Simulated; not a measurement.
# CeAl3Cu (I4mm): electron–phonon coupling and resistivity, part 2 of 3

How good a conductor is CeAl3Cu (I4mm) when only phonons scatter, and how much computing does the answer need?

DFT PBEsol, scalar-relativistic, plane waves, PAW, the trivalent lanthanide norm-conserving with 4f in the core; PAW set nc+soft_1.

So far. Step 2 (Relaxing cell and atoms): The largest force is now 0.0024 eV/Å and the largest stress component 0.0055 GPa. The relaxed cell has a = 4.232, c = 10.608 Å (conventional setting).

## Step 3: Relaxing tightly for phonons

Phonons are second derivatives about the minimum, so the remaining forces must be small: the thresholds are tightened.

Input file input.yaml:

```yaml
crystal:
  lattice:
    - [-2.1158385368, 2.1158385368, 5.30394614]
    - [2.1158385368, -2.1158385368, 5.30394614]
    - [2.1158385368, 2.1158385368, -5.30394614]
  atoms:
    - { symbol: Ce, position: [0.9863687649, 0.9863687649, 0.0] }
    - { symbol: Al, position: [0.3925787191, 0.3925787191, 0.0] }
    - { symbol: Al, position: [0.2337598045, 0.7337598045, 0.5] }
    - { symbol: Al, position: [0.7337598045, 0.2337598045, 0.5] }
    - { symbol: Cu, position: [0.617822887, 0.617822887, 0.0] }
kpoints:
  mp_grid: { grid: [10, 10, 10] }
hamiltonian:
  xc: pbesol
  pseudopotentials:
    kind: paw
    paw:
      Ce: "pseudopotentials/pbe/nc/lanthanide_3plus/Ce.nc.paw"
      folder: soft_1
    xc_functional: pbe
scf:
  occupations: { method: methfessel_paxton, width: 0.2 }
output:
  forces: true
  stress: true
  eigenvalues: true
relax:
  adjacent_minimum: "off"
  f_tol: 0.001
  max_steps: 60
  cell: { stress_tol: 0.01 }
```

The run is started by

```sh
$ dft run input.yaml --threads 8 --pin off --max-ram 20480MiB --backend cpu --events-out ev --progress --plain --runs-dir out
```

Numbers of over 12 decimals in the logs are rounded to 6 here.

Output:

```text
[the first part of the log is left out]
  E_core_change = 0.263620  (= ΣΔE_core)
  E_smearing   = -0.000851  (= −TS)
  E_closure    = -0.000000  (closes the sum)
  Σ components = -9135.341525   (vs F -9135.341525, Δ=0.00e0)
--- Forces (eV/Å), atoms counted from 1 ---
  atom   1  Ce    -0.00000000     0.00000000    -0.00019143
  atom   2  Al    -0.00000000     0.00000000    -0.00016002
  atom   3  Al    -0.00000000     0.00000000     0.00034836
  atom   4  Al     0.00000000     0.00000000     0.00034836
[...]
--- Band table (eV; the first three rows and the last of 102) ---
[...]
--- Relaxed structure (5 steps of the walk, 5 accepted, 1 SCFs on fresh bases) ---
[...]
cell:  # Å, volume = 94.9857 Å³
    - [-2.119906, 2.119906, 5.284029]
    - [2.119906, -2.119906, 5.284029]
    - [2.119906, 2.119906, -5.284029]
  atoms:
    - { symbol: Ce, position: [0.985268, 0.985268, 0] }
    - { symbol: Al, position: [0.392859, 0.392859, 0] }
    - { symbol: Al, position: [0.233718, 0.733718, 0.5] }
    - { symbol: Al, position: [0.733718, 0.233718, 0.5] }
    - { symbol: Cu, position: [0.618728, 0.618728, 0] }
[key lines of the parts left out:]
P = ⅓ Tr σ = -0.0033 GPa (-0.033 kbar)
```

Run time: 38 s. Hardware: 8 threads of Arm Neoverse V1, shared host; peak memory 0.83 GiB.

Step by step:

| step | energy less that of the first step (eV) | largest force component (eV/Å) | pressure (GPa) | volume (Å³) |
| --- | --- | --- | --- | --- |
| 1 | 0.0000 | 0.0378 | -0.01 | 94.98 |
| 2 | -0.0004 | 0.0212 | -0.04 | 95.02 |
| 3 | -0.0006 | 0.0085 | -0.04 | 95.02 |
| 4 | -0.0006 | 0.0010 | 0.02 | 94.96 |
| 5 | -0.0006 | 0.0003 | 0.00 | 94.99 |
| 6 | -0.0006 | 0.0003 | 0.00 | 94.99 |

The log counts 1 steps on a newly chosen plane-wave basis, not all of them marked here; energy and pressure can jump at such steps.

| conventional cell, symmetrised | before | after | change |
| --- | --- | --- | --- |
| a (Å) | 4.232 | 4.240 | +0.2 % |
| b (Å) | 4.232 | 4.240 | +0.2 % |
| c (Å) | 10.608 | 10.568 | -0.4 % |
| volume (Å³/atom) | 19.00 | 19.00 | +0.0 % |

The atoms that moved most (Å, as changes of fractional coordinates times the final cell):

| atom | dx | dy | dz | length |
| --- | --- | --- | --- | --- |
| Ce1 | 0.000 | 0.000 | -0.012 | 0.012 |
| Cu5 | 0.000 | 0.000 | 0.010 | 0.010 |

The relaxed structure:

```xyz
5
Lattice="-2.1199 2.1199 5.2840 2.1199 -2.1199 5.2840 2.1199 2.1199 -5.2840" Properties=species:S:1:pos:R:3 pbc="T T T"
Ce    0.0000    0.0000   10.4124
Al    0.0000    0.0000    4.1518
Al    2.1199    0.0000    2.4699
Al    0.0000    2.1199    2.4699
Cu    0.0000    0.0000    6.5388
```

Numbers from this step:

```yaml
pressure: -0.003328 GPa
```

The largest force is now 3.5e-4 eV/Å and the largest stress component 0.0035 GPa, small enough for phonons.

## Step 4: Coupling and resistivity: q 2×2×2, k 6×6×6, scattering 8×8×8

A first run on coarse meshes.

Input file input.yaml:

```yaml
crystal:
  lattice:
    - [-2.1199055753, 2.1199055753, 5.2840290213]
    - [2.1199055753, -2.1199055753, 5.2840290213]
    - [2.1199055753, 2.1199055753, -5.2840290213]
  atoms:
    - { symbol: Ce, position: [0.985268118, 0.985268118, 0.0] }
    - { symbol: Al, position: [0.39285853, 0.39285853, 0.0] }
    - { symbol: Al, position: [0.2337176409, 0.7337176409, 0.5] }
    - { symbol: Al, position: [0.7337176409, 0.2337176409, 0.5] }
    - { symbol: Cu, position: [0.6187280501, 0.6187280501, 0.0] }
kpoints:
  mp_grid: { grid: [6, 6, 6] }
hamiltonian:
  xc: pbesol
  pseudopotentials:
    kind: paw
    paw:
      Ce: "pseudopotentials/pbe/nc/lanthanide_3plus/Ce.nc.paw"
      folder: soft_1
    xc_functional: pbe
scf:
  occupations: { method: methfessel_paxton, width: 0.2 }
output:
  eigenvalues: true
phonons:
  method: dfpt
  qmesh: [2, 2, 2]
  temperatures: { t_max: 1000, t_step: 50 }
  qpath:
    path:
      - [[0.0, 0.0, 0.0], [0.0, 0.0, 0.5], [0.25, 0.25, 0.25], [0.0, 0.5, 0.0], [0.0, 0.0, 0.0], [0.5, 0.5, -0.5], [0.29023858, 0.70976142, -0.29023858]]
      - [[-0.29023858, 0.29023858, 0.29023858], [0.0, 0.0, 0.0]]
      - [[0.0, 0.0, 0.5], [-0.08047716, 0.08047716, 0.5]]
      - [[0.5, 0.5, -0.08047716], [0.5, 0.5, -0.5]]
    npoints: 10
  electrical_resistivity:
    mesh: [8, 8, 8]
    temperatures: [20.0, 50.0, 80.0, 100.0, 150.0, 200.0, 273.0, 300.0, 400.0, 500.0, 600.0, 800.0]
  superconductivity: { mesh: [8, 8, 8], eliashberg_equations: false }
  electron_occupations: "off"
```

Output:

```text
[...]
Crystal: 5 atoms, lattice volume = 94.986 Å³
Basis set: ecut = 653.07327 eV, 3615 PW (Γ), exchange–correlation on 108×108×108 points (8 copies of the dense FFT grid, shifted against one another)
Bands: 25, of which v1, the nominal top of the filled ones, is band 20 counted from 1 (19 counted from 0)
Symmetry: 8 space group operations
k-points: 30 of 216 (time reversal used)
[...]
SCF iter   1: F=—  HF=-9153.599041 eV  |F-HF|=—  |Δ(HF+E_count)|=         —  Δρ=7.43e-1  dr2=4.61e2  ethr=3.10e-3  ⟨swp⟩=5.8  Hψ=3284  notcnv=0
[...]
SCF iter  15: F=-9135.354404 eV  HF=-9135.354404 eV  |F-HF|=0.00e0  |Δ(HF+E_count)|=  3.64e-12  S|Δr|=    0.00e0  Δρ=4.57e-8  dr2=1.54e-12  ethr=1.00e-12  ⟨swp⟩=10.5  Hψ=4174  notcnv=0
SCF 1 converged in 15 iterations: F = -9135.354404 eV  dr2 = 1.54e-12
[...]
phonons: the bands overlap, so this run is a metal and interpolates without the dipole-dipole term. If the crystal is really an insulator or semiconductor, its LO-TO splitting is missing
NSCF: frozen V_eff on 30 k-points
[...]
DFPT response loops at q = (0, 0, 0) (fractional): preconditioner auto → Kerker (q_TF=auto, 2.352 Å⁻¹) (partly filled bands, converged f_vac=0.000); β = 1.00, the filter's whole step (`scf.mixing.beta` (0.50) is not read by the response loops under this deck's `scf.mixing.preconditioner`; to damp them name `kerker` or `kerker_dos`, under which they read `scf.mixing.beta`, and type it under 1.00, their step now; both keys bind the ground state too); Broyden in place of MSR1
[...]
SCF iter   1: F=—  HF=-9153.599041 eV  |F-HF|=—  |Δ(HF+E_count)|=         —  Δρ=7.43e-1  dr2=4.61e2  ethr=3.10e-3  ⟨swp⟩=5.8  Hψ=3284  notcnv=0
[...]
SCF iter  15: F=-9135.354404 eV  HF=-9135.354404 eV  |F-HF|=1.82e-12  |Δ(HF+E_count)|=  3.64e-12  S|Δr|=    0.00e0  Δρ=4.62e-8  dr2=1.54e-12  ethr=1.00e-12  ⟨swp⟩=3.0  Hψ=1740  notcnv=0
SCF 2 converged in 15 iterations: F = -9135.354404 eV  dr2 = 1.54e-12
[...]
SCF converged after 15 iterations
Stability not checked: this state was not tested for a lower state beside it, because cold or Methfessel-Paxton smearing, or corrected tetrahedra, fill the levels in a way that the test cannot read (fill_not_monotonic; see scf.lower_state_search)
Free energy (F): -9135.354404 eV
[...]
Internal energy: -9135.357876 eV  (E = F + TS)
E sigma→0 (E₀):  -9135.355272 eV
Entropy (-TS):   0.003472 eV (0.694 meV/atom)
Fermi energy:    9.947252 eV
[...]
--- Band table (eV; the first three rows and the last of 30) ---
  k-point 0: bands = [... 16 lower, 8.4601, 8.4601, 9.0028, 10.8565, 11.8192, 11.8995, 11.8995, 12.7160, ... 1 higher]
  k-point 1: bands = [... 16 lower, 7.4467, 8.8566, 9.2146, 9.5329, 12.1956, 12.2017, 13.0602, 13.3822, ... 1 higher]
  k-point 2: bands = [... 16 lower, 6.9506, 8.3713, 8.6762, 8.9543, 11.8596, 12.8073, 13.1821, 13.9222, ... 1 higher]
  k-point 29: bands = [... 16 lower, 8.8258, 8.8258, 10.0738, 10.9287, 11.0458, 11.0458, 12.8220, 13.0569, ... 1 higher]
--- Phonons (Γ-DFPT): 9 representative perturbations + reference (Σ response iterations 38) ---
  ASR residual: 8.401e-5 → 0.000e0 eV/Å²; symmetrization residual: 1.114e-7 eV/Å²
  ASR residual per site (eV/Å²): 8.40e-5 6.18e-6 6.08e-6 6.08e-6 4.04e-5
  Γ frequencies (cm⁻¹): 0.00 0.00 0.00 109.84 109.84 114.51 190.75 190.75 249.57 262.28 283.54 283.54 309.01 309.01 337.18
--- Phonons (arbitrary-q DFPT): 4 irreducible q on the 2×2×2 mesh ---
  q = [0.0000, 0.0000, 0.0000] (star 1, of the zone-centre solve; hermiticity 2.48e-8, symmetrization 3.70e-13): -0.00 -0.00 0.00 109.84 109.84 114.51 190.75 190.75 249.57 262.28 283.54 283.54 309.01 309.01 337.18
  q = [0.0000, 0.0000, -0.5000] (star 2, 9 solved perturbations in 546 linear systems a pass and spin channel, the states on 68 of 216 k-point pairs; hermiticity 4.02e-8, symmetrization 1.85e-12): 92.41 105.12 110.75 122.29 140.38 145.87 214.08 217.96 229.84 236.65 254.09 305.81 311.50 314.84 350.01
  q = [0.0000, -0.5000, 0.0000] (star 4, 15 solved perturbations on 68 of 216 k-point pairs; hermiticity 7.21e-8, symmetrization 1.03e-12): 94.85 96.79 107.71 123.60 129.81 153.42 176.32 209.41 222.17 259.60 292.01 299.11 299.64 306.14 345.86
[...]
sum rule: each row above includes the acoustic sum rule's correction from the zone centre's row sums; it moved no ω² by more than (0.42 cm⁻¹)²
  mesh force constants: q→R imaginary residual 8.85e-18; ASR residual 8.401e-5 → 0.000e0 eV/Å²; symmetrization residual 6.217e-15 eV/Å²
  interpolated dispersion: 94 rows × 15 modes
  density of states and harmonic sums: on the 16×16×22 q-mesh, interpolated from the force constants of a 2×2×2 supercell (no non-analytic term)
  largest difference from the sums on the solved wave vectors: F 8.39e-2 eV, S 1.16e-4 and C_V 3.23e-5 eV/K
  zero-point energy: 0.191145 eV/cell   skipped modes (ω ≤ 0): 3   left out of the sums: 3.55e-5 of the cell's modes: C_V's classical limit lies that fraction below 3 k_B per atom; for a crystal, a wire or a layer, F and S can be off by more, and a phonons.interpolated_qmesh denser along its periods is the remedy for the sampling
--- Electrical resistivity: potentials and phonons of a 2×2×2 supercell ---
  scattering by harmonic phonons alone, with no dipole-dipole term; scattering by other electrons, impurities, surfaces and spin disorder is left out, and so is spin–orbit coupling
  the resistivity is that of a variational response, whose dependence on the energy is improved iteratively
  at the Fermi level of each mesh (of a tensor a third of its trace):
           mesh   spin    states/(eV spin)  plasma energy (eV)         λ      λ_tr    ħω_log (meV)
          8×8×8                     0.6087              4.2042    0.1902    0.1959          18.868
          4×4×4                     0.5147              3.3675    0.1543    0.1618          19.530
  resistivity on the deck's mesh, µΩ·cm:
     T (K)       trace/3  mesh converged            xx            yy            zz    lowest order   relaxation time
     20.00     1.3605e-2              no     1.0751e-2     1.0751e-2     1.9315e-2       2.9438e-2         1.6415e-2
     50.00     5.4358e-1              no     4.5688e-1     4.5688e-1     7.1698e-1       6.9593e-1         5.4027e-1
     80.00      1.7067e0              no      1.4875e0      1.4875e0      2.1451e0        1.9051e0          1.6614e0
    100.00      2.6387e0              no      2.3374e0      2.3374e0      3.2413e0        2.8420e0          2.5703e0
    150.00      5.1548e0              no      4.6682e0      4.6682e0      6.1280e0        5.3269e0          5.0451e0
    200.00      7.6901e0              no      7.0298e0      7.0298e0      9.0108e0        7.8290e0          7.5473e0
    273.00      1.1309e1              no      1.0396e1      1.0396e1      1.3137e1        1.1441e1          1.1120e1
    300.00      1.2633e1              no      1.1623e1      1.1623e1      1.4652e1        1.2778e1          1.2424e1
    400.00      1.7505e1              no      1.6130e1      1.6130e1      2.0255e1        1.7727e1          1.7231e1
    500.00      2.2376e1              no      2.0616e1      2.0616e1      2.5896e1        2.2740e1          2.2034e1
    600.00      2.7252e1              no      2.5088e1      2.5088e1      3.1579e1        2.7806e1          2.6841e1
    800.00      3.6993e1              no      3.3980e1      3.3980e1      4.3021e1        3.8054e1          3.6440e1
  mean free path at 20 K (of a tensor a third of its trace): 21501 nm by what each carries, 16805 by the Fermi surface alone
  Hall coefficient in a weak field at 20 K (a third of the trace): 2.145e-10 m³/C (how far it moves between the two finest meshes is not known); by each state's relaxation time: 1.611e-10 m³/C; by a constant relaxation time: 1.591e-10 m³/C
[...]
the resistivity times a path that all electrons share, by the Fermi surface of the deck's mesh alone (a third of the trace): 2.131e-15 Ω·m²
  not converged in the mesh (λ; λ_tr; the resistivity at 20 K by 17.18 %; the resistivity at 50 K by 61.53 %; the resistivity at 80 K by 67.09 %; the resistivity at 100 K by 69.87 %; the resistivity at 150 K by 74.08 %; the resistivity at 200 K by 75.72 %; the resistivity at 273 K by 76.40 %; the resistivity at 300 K by 76.44 %; the resistivity at 400 K by 76.69 %; the resistivity at 500 K by 76.81 %; the resistivity [...]
  vibrations of 8 cells: unjudged by the run; compare a larger repeat
  the changes of the potential over all sites missed a rigid shift's by 0.00 % (the site terms' by 0.02 %)
  between the force constants' wavevectors the phonons are obtained by Fourier interpolation alone: phonons.electron_occupations is off
--- Superconductivity: potentials and phonons of a 2×2×2 supercell ---
  pairing by harmonic phonons, in the closed forms alone; spin fluctuations are left out, and so is spin–orbit coupling
           mesh         λ    ħω_log (meV)  μ* declared at (meV)
          8×8×8    0.1902          18.868               23.985
          4×4×4    0.1543          19.530               24.540
  λ by the species' shares of the modes' patterns: Ce 0.0538, Al 0.0947, Cu 0.0416
  transition temperature on the deck's mesh (K), isotropic and anisotropic, restricted to the Fermi surface (FSR) and over the full bandwidth (FBW), and the last with the density of states resolved in a narrower window:
        μ*   McMillan   Allen–Dynes      iso. FSR      iso. FBW    aniso. FSR    aniso. FBW  narrow window
      0.08      0.001         0.001             -             -             -             -              -
      0.10      0.000         0.000             -             -             -             -              -
      0.12      0.000         0.000             -             -             -             -              -
      0.13      0.000         0.000             -             -             -             -              -
      0.14      0.000         0.000             -             -             -             -              -
      0.16      0.000         0.000             -             -             -             -              -
      0.20          -             -             -             -             -             -              -
  not judged without the Eliashberg equations: between neighbouring meshes, the two finest first, λ moves by 18.85 %
  vibrations of 8 cells: unjudged by the run; compare a larger repeat
[...]
```

Elapsed: 5.6 min, on 8 threads; peak memory 1.7 GiB.

The column dr2 measures how far the density is from self-consistency, as an energy; F and HF (Harris–Foulkes) agree once it is small.

This step gave:

```yaml
zero_point_energy: 0.1911 eV/cell
share_of_imaginary_modes_in_the_plain_interpolation_between_solved_wavevectors: 0
highest_frequency_solved_or_plainly_interpolated: 350.0 cm⁻¹
debye_temperature_second_moment: 415 K
resistivity_at_300_k: 12.63 μΩ cm, mean of the axes
coupling_constant_lambda: 0.1902
density_of_states_at_the_fermi_level: 0.6087 states/eV a spin and cell
log_mean_phonon_energy_omega_log: 18.87 meV
transport_coupling_constant_lambda_tr: 0.1917, 0.1917, 0.2042 (xx, yy, zz)
drude_plasma_energy: 4.308, 4.308, 3.988 eV (xx, yy, zz)
resistivity_times_mean_free_path: 20.99, 20.99, 21.96 × 10⁻¹⁶ Ω m² (xx, yy, zz)
second_moment_phonon_energy_omega: 23.98 meV
```

Table of Eliashberg function α²F by phonon energy; read off at these points:

| phonon energy (meV) | α²F | α²F tr |
| --- | --- | --- |
| 0.2 | 0 | 0 |
| 1.2 | 0 | 0 |
| 2.5 | 1.0e-4 | 0 |
| 3.6 | 4.0e-4 | 1.0e-4 |
| 4.9 | 0.0024 | 0.0014 |
| 5.9 | 0.0043 | 0.0032 |
| 7.3 | 0.0081 | 0.007 |
| 8.3 | 0.0129 | 0.0128 |
| 9.3 | 0.0207 | 0.0219 |
| 10.7 | 0.0571 | 0.066 |
| 11.7 | 0.0737 | 0.0834 |
| 13.1 | 0.0836 | 0.106 |
| 14.1 | 0.119 | 0.111 |
| 15.1 | 0.134 | 0.143 |
| 15.4 | 0.068 | 0.0711 |
| 16.4 | 0.0343 | 0.0405 |
| 17.5 | 0.0282 | 0.0354 |
| 18.8 | 0.0153 | 0.0152 |
| 19.8 | 0.0031 | 0.0023 |
| 21.2 | 0 | 0 |
| 22.2 | 0.0473 | 0.0395 |
| 22.9 | 0.114 | 0.0943 |
| 23.6 | 0.0733 | 0.0615 |
| 24.6 | 0.0592 | 0.0621 |
| 25.9 | 0.0772 | 0.0832 |
| 27.0 | 0.0355 | 0.0614 |
| 28.0 | 0.0656 | 0.0689 |
| 29.3 | 0.039 | 0.0444 |
| 30.3 | 0.0728 | 0.0637 |
| 30.7 | 0.0749 | 0.0612 |
| 31.7 | 0.0519 | 0.0417 |
| 32.7 | 0.0042 | 0.0052 |
| 34.1 | 0.0102 | 0.0107 |
| 35.1 | 0.0318 | 0.0274 |
| 36.1 | 0.0648 | 0.0514 |
| 37.5 | 0.133 | 0.123 |
| 37.8 | 0.443 | 0.427 |
| 38.5 | 0.206 | 0.218 |
| 39.8 | 0 | 0 |
| 40.9 | 0 | 0 |
| 42.2 | 0.0501 | 0.0371 |
| 42.9 | 0.160 | 0.175 |
| 43.2 | 0.121 | 0.18 |

Resistivity, by row:

| T (K) | ρ_xx (μΩ cm) | ρ_yy | ρ_zz | ρ by Ziman's lowest order, mean | ρ by relaxation times, mean | within 2 % of the coarser mesh |
| --- | --- | --- | --- | --- | --- | --- |
| 20 | 0.01075 | 0.01075 | 0.01931 | 0.02944 | 0.01641 | no |
| 50 | 0.4569 | 0.4569 | 0.717 | 0.6959 | 0.5403 | no |
| 80 | 1.487 | 1.487 | 2.145 | 1.905 | 1.661 | no |
| 100 | 2.337 | 2.337 | 3.241 | 2.842 | 2.57 | no |
| 150 | 4.668 | 4.668 | 6.128 | 5.327 | 5.045 | no |
| 200 | 7.03 | 7.03 | 9.011 | 7.829 | 7.547 | no |
| 273 | 10.4 | 10.4 | 13.14 | 11.44 | 11.12 | no |
| 300 | 11.62 | 11.62 | 14.65 | 12.78 | 12.42 | no |
| 400 | 16.13 | 16.13 | 20.25 | 17.73 | 17.23 | no |
| 500 | 20.62 | 20.62 | 25.9 | 22.74 | 22.03 | no |
| 600 | 25.09 | 25.09 | 31.58 | 27.81 | 26.84 | no |
| 800 | 33.98 | 33.98 | 43.02 | 38.05 | 36.44 | no |

By its own test the run is not converged in the mesh. λ = 0.190 and 12.6 μΩ cm at 300 K. The run's own test puts 76 % between its two finest meshes on the component of the resistivity at 300 K that moves most, so it is not converged. By the run's own test λ moves by 19 % between its two finest scattering meshes.

(Part 2 of 3 ends here.)

[Logs are printed without paths, hosts, clocks, repeated set-up lines and the standing remarks that a program may print on its own settings, such as how far it seeks lower states.]

[Hosts, paths, dates, database ids (printed as entryN), source tags and the programs' standing remarks are cut or masked in the printed files.]
